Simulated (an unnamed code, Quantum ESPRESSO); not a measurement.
# puckered SnS, 1 layer: response to a perpendicular field, part 3 of 6

Wanted: polarisability and gap of puckered SnS, 1 layer against a perpendicular field.

Quantum ESPRESSO 7.5; plane-wave DFT, PBE, GBRV ultrasoft pseudopotentials; geometry and cross-check by the unnamed code with PAW datasets.

So far. Step 3 (SCF with pw.x: no field): The run needed 14 iterations to bring the estimated error under 1e-09 Ry; the largest force on any atom, held or free, is 0.01 eV/Å. Step 4 (Electrostatic potential): The vacuum is flat to 0.1 meV/Å, so its level is well defined. Inside the slab the curve depends on the local part of the pseudopotentials; only the vacuum level has a meaning of its own.

### 5. Band structure: no field

The density is frozen and the levels are solved along a path.

f0.bands.in

```
&control
  prefix = 'f0.bands'
  outdir = './out'
  pseudo_dir = './pseudo'
  calculation = 'bands'
  tefield = .true.
  dipfield = .true.
/
&system
  ibrav = 0
  nat = 4
  ntyp = 2
  ecutwfc = 40
  ecutrho = 200
  occupations = 'smearing'
  smearing = 'fd'
  degauss = 0.004
  edir = 3
  emaxpos = 0.97
  eopreg = 0.04
  eamp = 0.0
  nbnd = 26
/
&electrons
  conv_thr = 1e-07
  mixing_beta = 0.4
  electron_maxstep = 120
  mixing_mode = 'local-TF'
/
ATOMIC_SPECIES
  Sn  118.7100  sn_pbe_v1.4.uspp.F.UPF
  S   32.0600  s_pbe_v1.4.uspp.F.UPF
CELL_PARAMETERS angstrom
  4.33065913494212 0.00000000000000 -0.00000000000000
  0.00000000000000 4.07062649005244 0.00000000000000
  -0.00000000000000 0.00000000000000 19.63760000000000
ATOMIC_POSITIONS crystal
  Sn  0.042020354703 0.000000000000 0.427218646861
  S   0.457979355459 0.500000000000 0.442067121263
  S   0.957979596853 0.000000000000 0.557932907100
  Sn  0.542020692985 0.500000000000 0.572781324776
K_POINTS crystal_b
5
  0.0000000000 0.0000000000 0.0000000000 14
  0.5000000000 0.0000000000 0.0000000000 14
  0.5000000000 0.5000000000 0.0000000000 14
  0.0000000000 0.5000000000 0.0000000000 14
  0.0000000000 0.0000000000 0.0000000000 1
```

Command:

```sh
$ cp -r out/f0.save out/f0.bands.save
$ cp out/f0.xml out/f0.bands.xml
$ OMP_NUM_THREADS=1 mpirun -n 4 pw.x -nk 4 -in f0.bands.in > f0.bands.out
```

The log of the run:

```text
[banner, memory and clock lines left out]
Program PWSCF v.7.5 starts

          URL

     Presently no symmetry can be used with electric field

     Atomic positions and unit cell read from directory:
     ./out/f0.bands.save/

     G-vector sticks info

     bravais-lattice index     =            0
     lattice parameter (alat)  =       8.1838  a.u.
     unit-cell volume          =    2336.1475 (a.u.)^3
     number of atoms/cell      =            4
     number of atomic types    =            2
     number of electrons       =        40.00
     number of Kohn-Sham states=           26
     kinetic-energy cutoff     =      40.0000  Ry
     charge density cutoff     =     200.0000  Ry
     Exchange-correlation=  SLA  PW   PBX  PBC
                           (   1   4   3   4   0   0   0)

     celldm(1)=   8.183760  celldm(2)=   0.000000  celldm(3)=   0.000000
     celldm(4)=   0.000000  celldm(5)=   0.000000  celldm(6)=   0.000000

     crystal axes: (cart. coord. in units of alat)
               a(1) = (   1.000000   0.000000  -0.000000 )
               a(2) = (   0.000000   0.939955   0.000000 )
               a(3) = (  -0.000000   0.000000   4.534552 )

     reciprocal axes: (cart. coord. in units 2 pi/alat)
               b(1) = (  1.000000 -0.000000  0.000000 )
               b(2) = ( -0.000000  1.063880 -0.000000 )
               b(3) = (  0.000000 -0.000000  0.220529 )

     PseudoPot. # 1 for Sn read from file:
     ./pseudo/sn_pbe_v1.4.uspp.F.UPF
     Pseudo is Ultrasoft + core correction, Zval = 14.0
     Generated by new atomic code, or converted to UPF format
     Using radial grid of  891 points,  6 beta functions with:
                l(1) =   0
                l(2) =   0
                l(3) =   1
                l(4) =   1
                l(5) =   2
                l(6) =   2
     Q(r) pseudized with  8 coefficients,  rinner =    1.350   1.350   1.350
                                                       1.350   1.350

     PseudoPot. # 2 for S  read from file:
     ./pseudo/s_pbe_v1.4.uspp.F.UPF
     Pseudo is Ultrasoft + core correction, Zval =  6.0
     Generated by new atomic code, or converted to UPF format
     Using radial grid of  907 points,  6 beta functions with:
                l(1) =   0
                l(2) =   0
                l(3) =   1
                l(4) =   1
                l(5) =   2
                l(6) =   2
     Q(r) pseudized with  8 coefficients,  rinner =    1.300   1.300   1.300
                                                       1.300   1.300

     atomic species   valence    mass     pseudopotential
     Sn               14.00   118.71000     Sn( 1.00)
     S                 6.00    32.06000     S ( 1.00)

     No symmetry found

   Cartesian axes

     site n.     atom                  positions (alat units)
         1        Sn     tau(   1) = (   0.0420204   0.0000000   1.9372453  )
         2        S      tau(   2) = (   0.4579794   0.4699777   2.0045764  )
         3        S      tau(   3) = (   0.9579796   0.0000000   2.5299759  )
         4        Sn     tau(   4) = (   0.5420207   0.4699777   2.5973068  )

     number of k points=    57  Fermi-Dirac smearing, width (Ry)=  0.0040
                       cart. coord. in units 2pi/alat
        k(    1) = (   0.0000000   0.0000000   0.0000000), wk =   0.0350877
        k(    2) = (   0.0357143   0.0000000   0.0000000), wk =   0.0350877
        k(    3) = (   0.0714286   0.0000000   0.0000000), wk =   0.0350877
        k(    4) = (   0.1071429   0.0000000   0.0000000), wk =   0.0350877
        k(    5) = (   0.1428571   0.0000000   0.0000000), wk =   0.0350877
        k(    6) = (   0.1785714   0.0000000   0.0000000), wk =   0.0350877
        k(    7) = (   0.2142857   0.0000000   0.0000000), wk =   0.0350877
        k(    8) = (   0.2500000   0.0000000   0.0000000), wk =   0.0350877
        k(    9) = (   0.2857143   0.0000000   0.0000000), wk =   0.0350877
        k(   10) = (   0.3214286   0.0000000   0.0000000), wk =   0.0350877
        k(   11) = (   0.3571429   0.0000000   0.0000000), wk =   0.0350877
        k(   12) = (   0.3928571   0.0000000   0.0000000), wk =   0.0350877
        k(   13) = (   0.4285714   0.0000000   0.0000000), wk =   0.0350877
        k(   14) = (   0.4642857   0.0000000   0.0000000), wk =   0.0350877
        k(   15) = (   0.5000000   0.0000000   0.0000000), wk =   0.0350877
        k(   16) = (   0.5000000   0.0379957   0.0000000), wk =   0.0350877
        k(   17) = (   0.5000000   0.0759914   0.0000000), wk =   0.0350877
        k(   18) = (   0.5000000   0.1139872   0.0000000), wk =   0.0350877
        k(   19) = (   0.5000000   0.1519829   0.0000000), wk =   0.0350877
        k(   20) = (   0.5000000   0.1899786   0.0000000), wk =   0.0350877
        k(   21) = (   0.5000000   0.2279743   0.0000000), wk =   0.0350877
        k(   22) = (   0.5000000   0.2659701   0.0000000), wk =   0.0350877
        k(   23) = (   0.5000000   0.3039658   0.0000000), wk =   0.0350877
        k(   24) = (   0.5000000   0.3419615   0.0000000), wk =   0.0350877
        k(   25) = (   0.5000000   0.3799572   0.0000000), wk =   0.0350877
        k(   26) = (   0.5000000   0.4179530   0.0000000), wk =   0.0350877
        k(   27) = (   0.5000000   0.4559487   0.0000000), wk =   0.0350877
        k(   28) = (   0.5000000   0.4939444   0.0000000), wk =   0.0350877
        k(   29) = (   0.5000000   0.5319401   0.0000000), wk =   0.0350877
        k(   30) = (   0.4642857   0.5319401   0.0000000), wk =   0.0350877
        k(   31) = (   0.4285714   0.5319401   0.0000000), wk =   0.0350877
        k(   32) = (   0.3928571   0.5319401   0.0000000), wk =   0.0350877
        k(   33) = (   0.3571429   0.5319401   0.0000000), wk =   0.0350877
        k(   34) = (   0.3214286   0.5319401   0.0000000), wk =   0.0350877
        k(   35) = (   0.2857143   0.5319401   0.0000000), wk =   0.0350877
        k(   36) = (   0.2500000   0.5319401   0.0000000), wk =   0.0350877
        k(   37) = (   0.2142857   0.5319401   0.0000000), wk =   0.0350877
        k(   38) = (   0.1785714   0.5319401   0.0000000), wk =   0.0350877
        k(   39) = (   0.1428571   0.5319401   0.0000000), wk =   0.0350877
        k(   40) = (   0.1071429   0.5319401   0.0000000), wk =   0.0350877
        k(   41) = (   0.0714286   0.5319401   0.0000000), wk =   0.0350877
        k(   42) = (   0.0357143   0.5319401   0.0000000), wk =   0.0350877
        k(   43) = (   0.0000000   0.5319401   0.0000000), wk =   0.0350877
        k(   44) = (   0.0000000   0.4939444   0.0000000), wk =   0.0350877
        k(   45) = (   0.0000000   0.4559487   0.0000000), wk =   0.0350877
[...]
k = 0.3929 0.5319 0.0000 ( 10014 PWs)   bands (ev):

   -22.0944 -22.0944 -22.0583 -22.0583 -22.0341 -22.0341 -22.0138 -22.0138
   -21.9978 -21.9977 -13.0219 -13.0219  -7.3922  -7.3922  -5.2227  -5.2226
    -4.0796  -4.0796  -2.5437  -2.5437   2.3168   2.3168   3.2065   3.2066
     4.1620   4.1620

          k = 0.3571 0.5319 0.0000 (  9994 PWs)   bands (ev):

   -22.0935 -22.0935 -22.0587 -22.0587 -22.0343 -22.0343 -22.0140 -22.0140
   -21.9978 -21.9977 -13.0427 -13.0427  -7.4622  -7.4622  -5.1163  -5.1162
    -3.9299  -3.9299  -2.5259  -2.5259   2.1773   2.1773   3.1062   3.1062
     4.1701   4.1701

          k = 0.3214 0.5319 0.0000 ( 10000 PWs)   bands (ev):

   -22.0923 -22.0923 -22.0592 -22.0592 -22.0346 -22.0346 -22.0143 -22.0143
   -21.9978 -21.9978 -13.0672 -13.0672  -7.5405  -7.5405  -4.9801  -4.9801
    -3.7663  -3.7663  -2.4905  -2.4905   1.9987   1.9987   2.9875   2.9875
     4.1230   4.1230

          k = 0.2857 0.5319 0.0000 (  9994 PWs)   bands (ev):

   -22.0910 -22.0910 -22.0597 -22.0597 -22.0349 -22.0349 -22.0146 -22.0145
   -21.9978 -21.9978 -13.0942 -13.0941  -7.6218  -7.6218  -4.8169  -4.8169
    -3.6061  -3.6061  -2.4275  -2.4275   1.7846   1.7846   2.8559   2.8559
     3.9988   3.9989

          k = 0.2500 0.5319 0.0000 (  9998 PWs)   bands (ev):

   -22.0896 -22.0896 -22.0604 -22.0603 -22.0352 -22.0352 -22.0148 -22.0148
   -21.9979 -21.9978 -13.1221 -13.1220  -7.7016  -7.7016  -4.6314  -4.6314
    -3.4662  -3.4662  -2.3274  -2.3274   1.5431   1.5431   2.7201   2.7201
     3.7972   3.7972

          k = 0.2143 0.5319 0.0000 (  9972 PWs)   bands (ev):

   -22.0883 -22.0882 -22.0610 -22.0610 -22.0355 -22.0355 -22.0151 -22.0150
   -21.9979 -21.9979 -13.1495 -13.1495  -7.7762  -7.7762  -4.4298  -4.4298
    -3.3562  -3.3562  -2.1894  -2.1894   1.2886   1.2886   2.5866   2.5866
     3.5389   3.5390

          k = 0.1786 0.5319 0.0000 (  9972 PWs)   bands (ev):

   -22.0869 -22.0869 -22.0617 -22.0617 -22.0357 -22.0357 -22.0153 -22.0152
   -21.9979 -21.9979 -13.1752 -13.1752  -7.8430  -7.8430  -4.2214  -4.2214
    -3.2735  -3.2734  -2.0271  -2.0270   1.0426   1.0426   2.4553   2.4553
     3.2530   3.2530

          k = 0.1429 0.5319 0.0000 (  9968 PWs)   bands (ev):

   -22.0857 -22.0857 -22.0623 -22.0623 -22.0360 -22.0359 -22.0154 -22.0154
   -21.9980 -21.9979 -13.1979 -13.1979  -7.9000  -7.9000  -4.0194  -4.0194
    -3.2056  -3.2055  -1.8674  -1.8674   0.8331   0.8331   2.3159   2.3159
     2.9737   2.9737

          k = 0.1071 0.5319 0.0000 (  9976 PWs)   bands (ev):

   -22.0847 -22.0847 -22.0629 -22.0628 -22.0361 -22.0361 -22.0156 -22.0156
   -21.9980 -21.9980 -13.2167 -13.2167  -7.9456  -7.9456  -3.8428  -3.8428
    -3.1375  -3.1375  -1.7426  -1.7425   0.6909   0.6909   2.1478   2.1478
     2.7441   2.7441

          k = 0.0714 0.5319 0.0000 (  9994 PWs)   bands (ev):

   -22.0840 -22.0840 -22.0633 -22.0633 -22.0363 -22.0363 -22.0157 -22.0156
   -21.9980 -21.9980 -13.2307 -13.2306  -7.9789  -7.9789  -3.7118  -3.7118
    -3.0616  -3.0616  -1.6748  -1.6747   0.6357   0.6357   1.9475   1.9475
     2.5954   2.5954

          k = 0.0357 0.5319 0.0000 ( 10008 PWs)   bands (ev):

   -22.0835 -22.0835 -22.0636 -22.0635 -22.0364 -22.0363 -22.0157 -22.0157
   -21.9980 -21.9980 -13.2393 -13.2393  -7.9991  -7.9991  -3.6362  -3.6362
    -2.9920  -2.9920  -1.6575  -1.6575   0.6499   0.6499   1.7659   1.7659
     2.5197   2.5197

          k = 0.0000 0.5319 0.0000 ( 10036 PWs)   bands (ev):

   -22.0834 -22.0833 -22.0636 -22.0636 -22.0364 -22.0364 -22.0157 -22.0157
   -21.9980 -21.9980 -13.2422 -13.2422  -8.0059  -8.0059  -3.6123  -3.6123
    -2.9625  -2.9625  -1.6583  -1.6583   0.6698   0.6698   1.6888   1.6889
     2.4969   2.4969

          k = 0.0000 0.4939 0.0000 ( 10004 PWs)   bands (ev):

   -22.0833 -22.0831 -22.0642 -22.0635 -22.0379 -22.0349 -22.0163 -22.0150
   -21.9989 -21.9973 -13.3425 -13.1509  -8.0974  -7.8818  -3.6903  -3.5754
    -3.0300  -2.8933  -1.7593  -1.5520   0.4908   0.9004   1.6149   1.8004
     2.2844   2.7197

          k = 0.0000 0.4559 0.0000 (  9988 PWs)   bands (ev):

   -22.0829 -22.0827 -22.0650 -22.0637 -22.0395 -22.0335 -22.0168 -22.0142
   -21.9999 -21.9968 -13.4487 -13.0712  -8.1543  -7.7278  -3.7946  -3.5875
    -3.0956  -2.8298  -1.8283  -1.4736   0.3881   1.1641   1.5896   1.8838
     2.1503   2.9349

          k = 0.0000 0.4180 0.0000 (  9990 PWs)   bands (ev):

   -22.0822 -22.0820 -22.0662 -22.0643 -22.0411 -22.0322 -22.0172 -22.0132
   -22.0010 -21.9965 -13.5578 -13.0053  -8.1761  -7.5476  -3.9124  -3.6411
    -3.1698  -2.7791  -1.8502  -1.4534   0.3855   1.4471   1.6163   1.7681
     2.2651   3.1239

          k = 0.0000 0.3800 0.0000 (  9972 PWs)   bands (ev):

   -22.0814 -22.0811 -22.0676 -22.0652 -22.0428 -22.0310 -22.0174 -22.0121
   -22.0022 -21.9963 -13.6665 -12.9539  -8.1638  -7.3452  -4.0347  -3.7190
    -3.2616  -2.7452  -1.8254  -1.5030   0.4893   1.5864   1.6942   1.7375
     2.4941   3.2614

          k = 0.0000 0.3420 0.0000 (  9964 PWs)   bands (ev):

   -22.0803 -22.0803 -22.0690 -22.0665 -22.0444 -22.0300 -22.0176 -22.0110
   -22.0035 -21.9962 -13.7723 -12.9170  -8.1204  -7.1251  -4.1553  -3.8064
    -3.3696  -2.7291  -1.7659  -1.6093   0.6825   1.4082   1.8188   2.0221
     2.7645   3.3225

          k = 0.0000 0.3040 0.0000 (  9978 PWs)   bands (ev):

   -22.0798 -22.0791 -22.0701 -22.0680 -22.0460 -22.0291 -22.0176 -22.0098
   -22.0047 -21.9962 -13.8726 -12.8933  -8.0505  -6.8923  -4.2699  -3.8930
    -3.4856  -2.7288  -1.7507  -1.6871   0.9393   1.2436   1.9815   2.2840
     3.0612   3.3075

          k = 0.0000 0.2660 0.0000 (  9971 PWs)   bands (ev):

   -22.0799 -22.0779 -22.0707 -22.0696 -22.0475 -22.0284 -22.0175 -22.0086
   -22.0059 -21.9962 -13.9654 -12.8808  -7.9605  -6.6523  -4.3754  -3.9729
    -3.6016  -2.7408  -1.9094  -1.6017   1.0958   1.2379   2.1692   2.4980
     3.2474   3.3732

          k = 0.0000 0.2280 0.0000 (  9965 PWs)   bands (ev):

   -22.0809 -22.0766 -22.0713 -22.0704 -22.0489 -22.0278 -22.0174 -22.0074
   -22.0070 -21.9963 -14.0489 -12.8770  -7.8577  -6.4117  -4.4691  -4.0422
    -3.7115  -2.7609  -2.0740  -1.5188   0.9661   1.5616   2.3633   2.6307
     3.1771   3.6881

          k = 0.0000 0.1900 0.0000 (  9971 PWs)   bands (ev):

   -22.0823 -22.0755 -22.0729 -22.0695 -22.0503 -22.0274 -22.0172 -22.0080
   -22.0062 -21.9964 -14.1218 -12.8791  -7.7507  -6.1784  -4.5493  -4.0986
    -3.8112  -2.7846  -2.2365  -1.4445   0.8556   1.8960   2.5356   2.6563
     3.1263   3.9662

          k = 0.0000 0.1520 0.0000 (  9959 PWs)   bands (ev):

   -22.0839 -22.0752 -22.0736 -22.0684 -22.0515 -22.0270 -22.0171 -22.0088
   -22.0052 -21.9965 -14.1829 -12.8847  -7.6479  -5.9617  -4.6143  -4.1409
    -3.8980  -2.8075  -2.3909  -1.3824   0.7647   2.2252   2.5873   2.6481
     3.1254   3.8899

          k = 0.0000 0.1140 0.0000 (  9975 PWs)   bands (ev):

   -22.0854 -22.0763 -22.0730 -22.0672 -22.0526 -22.0267 -22.0169 -22.0095
   -22.0043 -21.9966 -14.2312 -12.8915  -7.5576  -5.7732  -4.6630  -4.1692
    -3.9700  -2.8256  -2.5306  -1.3342   0.6938   2.4720   2.5263   2.6848
     3.1865   3.8250

          k = 0.0000 0.0760 0.0000 (  9987 PWs)   bands (ev):

   -22.0865 -22.0772 -22.0724 -22.0663 -22.0535 -22.0266 -22.0167 -22.0100
   -22.0037 -21.9966 -14.2662 -12.8976  -7.4872  -5.6258  -4.6951  -4.1849
    -4.0255  -2.8345  -2.6483  -1.3003   0.6430   2.3590   2.6791   2.7629
     3.2894   3.7672

          k = 0.0000 0.0380 0.0000 ( 10021 PWs)   bands (ev):

   -22.0872 -22.0778 -22.0720 -22.0656 -22.0540 -22.0265 -22.0166 -22.0103
   -22.0033 -21.9967 -14.2874 -12.9018  -7.4425  -5.5317  -4.7122  -4.1908
    -4.0618  -2.8296  -2.7363  -1.2803   0.6125   2.2802   2.6658   2.8991
     3.4154   3.7071

          k = 0.0000 0.0000 0.0000 ( 10029 PWs)   bands (ev):

   -22.0875 -22.0781 -22.0718 -22.0654 -22.0543 -22.0264 -22.0166 -22.0104
   -22.0032 -21.9967 -14.2945 -12.9033  -7.4272  -5.4994  -4.7173  -4.1919
    -4.0748  -2.8147  -2.7802  -1.2737   0.6023   2.2522   2.6601   2.9395
     3.4936   3.6632

     XML data file, pseudopotentials, collected wavefunctions

[key lines of the parts left out:]
Dipole field         -0.0000 Ry au,
```

Numbers from this step:

| Item | Value |
| --- | --- |
| valence top, on the run's zero | -1.130 eV |
| conduction bottom, on the run's zero | 0.3855 eV |
| gap by band count | 1.515 eV |

Band numbers count within the set of bands kept for display. Electronic bands along the path, in eV, zero at the highest filled level of the SCF mesh; v1 is the highest filled band, c1 the lowest empty one:

| point | v4 | v3 | v2 | v1 | c1 | c2 | c3 | c4 |
| --- | --- | --- | --- | --- | --- | --- | --- | --- |
| Γ | -2.93 | -1.67 | -1.64 | -0.13 | 1.74 | 3.39 | 3.80 | 4.08 |
| halfway | -2.35 | -1.57 | -0.55 | -0.53 | 2.26 | 2.38 | 3.40 | 3.50 |
| X | -1.83 | -1.83 | -0.30 | -0.30 | 1.96 | 1.96 | 3.13 | 3.13 |
| halfway | -2.21 | -2.21 | -1.08 | -1.08 | 2.85 | 2.85 | 3.97 | 3.97 |
| S | -3.16 | -3.16 | -1.41 | -1.41 | 3.63 | 3.63 | 4.50 | 4.50 |
| halfway | -2.33 | -2.33 | -1.19 | -1.19 | 2.68 | 2.68 | 3.86 | 3.86 |
| Y | -1.82 | -1.82 | -0.52 | -0.52 | 1.81 | 1.81 | 2.83 | 2.83 |
| halfway | -2.46 | -1.60 | -0.77 | -0.46 | 2.24 | 2.38 | 3.31 | 3.64 |
| Γ | -2.93 | -1.67 | -1.64 | -0.13 | 1.74 | 3.39 | 3.80 | 4.08 |

Along this path the valence top lies near X and the conduction bottom near Y.

### 6. SCF with pw.x: field 0.1 V/Å

eamp is the field in Hartree atomic units (1 a.u. = 51.42 V/Å). With dipfield on, it is the field in the vacuum beside an isolated sheet. The run starts from the density of the one before.

f1.in

```
&control
  prefix = 'f1'
  outdir = './out'
  pseudo_dir = './pseudo'
  calculation = 'scf'
  tprnfor = .true.
  tefield = .true.
  dipfield = .true.
/
&system
  ibrav = 0
  nat = 4
  ntyp = 2
  ecutwfc = 40
  ecutrho = 200
  occupations = 'smearing'
  smearing = 'fd'
  degauss = 0.004
  edir = 3
  emaxpos = 0.97
  eopreg = 0.04
  eamp = 0.00194469
/
&electrons
  conv_thr = 1e-09
  mixing_beta = 0.4
  electron_maxstep = 120
  mixing_mode = 'plain'
  startingpot = 'file'
/
ATOMIC_SPECIES
  Sn  118.7100  sn_pbe_v1.4.uspp.F.UPF
  S   32.0600  s_pbe_v1.4.uspp.F.UPF
CELL_PARAMETERS angstrom
  4.33065913494212 0.00000000000000 -0.00000000000000
  0.00000000000000 4.07062649005244 0.00000000000000
  -0.00000000000000 0.00000000000000 19.63760000000000
ATOMIC_POSITIONS crystal
  Sn  0.042020354703 0.000000000000 0.427218646861
  S   0.457979355459 0.500000000000 0.442067121263
  S   0.957979596853 0.000000000000 0.557932907100
  Sn  0.542020692985 0.500000000000 0.572781324776
K_POINTS automatic
  8 8 1 0 0 0
```

Command:

```sh
$ cp -r out/f0.save out/f1.save
$ OMP_NUM_THREADS=1 mpirun -n 4 pw.x -nk 4 -in f1.in > f1.out
```

The log of the run:

```text
[banner, memory and clock lines left out]
Program PWSCF v.7.5 starts
[...]
number of electrons       =        40.00
     number of Kohn-Sham states=           24
     kinetic-energy cutoff     =      40.0000  Ry
     charge density cutoff     =     200.0000  Ry
[...]
number of k points=    34  Fermi-Dirac smearing, width (Ry)=  0.0040
[...]
Dense  grid:   111665 G-vectors     FFT dimensions: (  40,  36, 180)
[...]
The initial density is read from file :
[...]
negative rho (up, down):  7.476E-05 0.000E+00
[...]
Starting wfcs are   26 randomized atomic wfcs
[...]
negative rho (up, down):  7.430E-05 0.000E+00
[...]
estimated scf accuracy    <       0.00936530 Ry
[...]
negative rho (up, down):  7.422E-05 0.000E+00
[...]
estimated scf accuracy    <       0.04272782 Ry
[...]
negative rho (up, down):  7.425E-05 0.000E+00
[...]
estimated scf accuracy    <       0.00012699 Ry
[...]
negative rho (up, down):  7.436E-05 0.000E+00
[...]
estimated scf accuracy    <       0.00003670 Ry
[...]
negative rho (up, down):  7.455E-05 0.000E+00
[...]
estimated scf accuracy    <       0.00000316 Ry
[...]
negative rho (up, down):  7.459E-05 0.000E+00
[...]
estimated scf accuracy    <       0.00000122 Ry
[...]
negative rho (up, down):  7.464E-05 0.000E+00
[...]
estimated scf accuracy    <       0.00000020 Ry
[...]
negative rho (up, down):  7.464E-05 0.000E+00
[...]
estimated scf accuracy    <       0.00000003 Ry
[...]
negative rho (up, down):  7.465E-05 0.000E+00
[...]
estimated scf accuracy    <          6.1E-09 Ry
[...]
negative rho (up, down):  7.465E-05 0.000E+00
[...]
Computed dipole along edir(3) :
        Dipole                0.0985 Ry au,          0.2504 Debye
        Dipole field          0.0005 Ry au,
        E field amplitude [Ha a.u.]:  1.9447E-03
        Potential amp.        0.1008 Ry
        Total length         35.6253 bohr
[...]
the Fermi energy is    -0.3471 ev
!    total energy              =    -366.79326653 Ry
     estimated scf accuracy    <          9.8E-10 Ry
     smearing contrib. (-TS)   =      -0.00000001 Ry
     internal energy E=F+TS    =    -366.79326652 Ry
[...]
one-electron contribution =   -1236.37387107 Ry
     hartree contribution      =     630.02634915 Ry
     xc contribution           =    -102.75987477 Ry
     ewald contribution        =     342.31446114 Ry
     electric field correction =      -0.00033097 Ry
     convergence has been achieved in  10 iterations
     negative rho (up, down):  7.465E-05 0.000E+00
[...]
Total force =     0.002227     Total SCF correction =     0.000126
[...]
```

Numbers from this step:

* free energy: -4990.4766 eV
* Fermi energy: -0.3471 eV
* dipole along the normal: 0.05213 e·Å
* valence top, on the run's zero: -1.127 eV
* conduction bottom, on the run's zero: 0.4383 eV
* gap by band count: 1.566 eV

The dipole goes from -0.0000 to 0.0521 e Å, 0.5213 e Å per V/Å.

[end of part 3 of 6]

[Logs are printed without paths, hosts, clocks, repeated set-up lines and the standing remarks that a program may print on its own settings, such as how far it seeks lower states.]

[Hosts, paths, dates, database ids (printed as entryN), source tags and the programs' standing remarks are cut or masked in the printed files.]

[Maps of the electrostatic potential energy from the unnamed code leave out the sawtooth potential of an applied field or a dipole correction, so their vacuum need not be flat; planar profiles and work functions include it.]
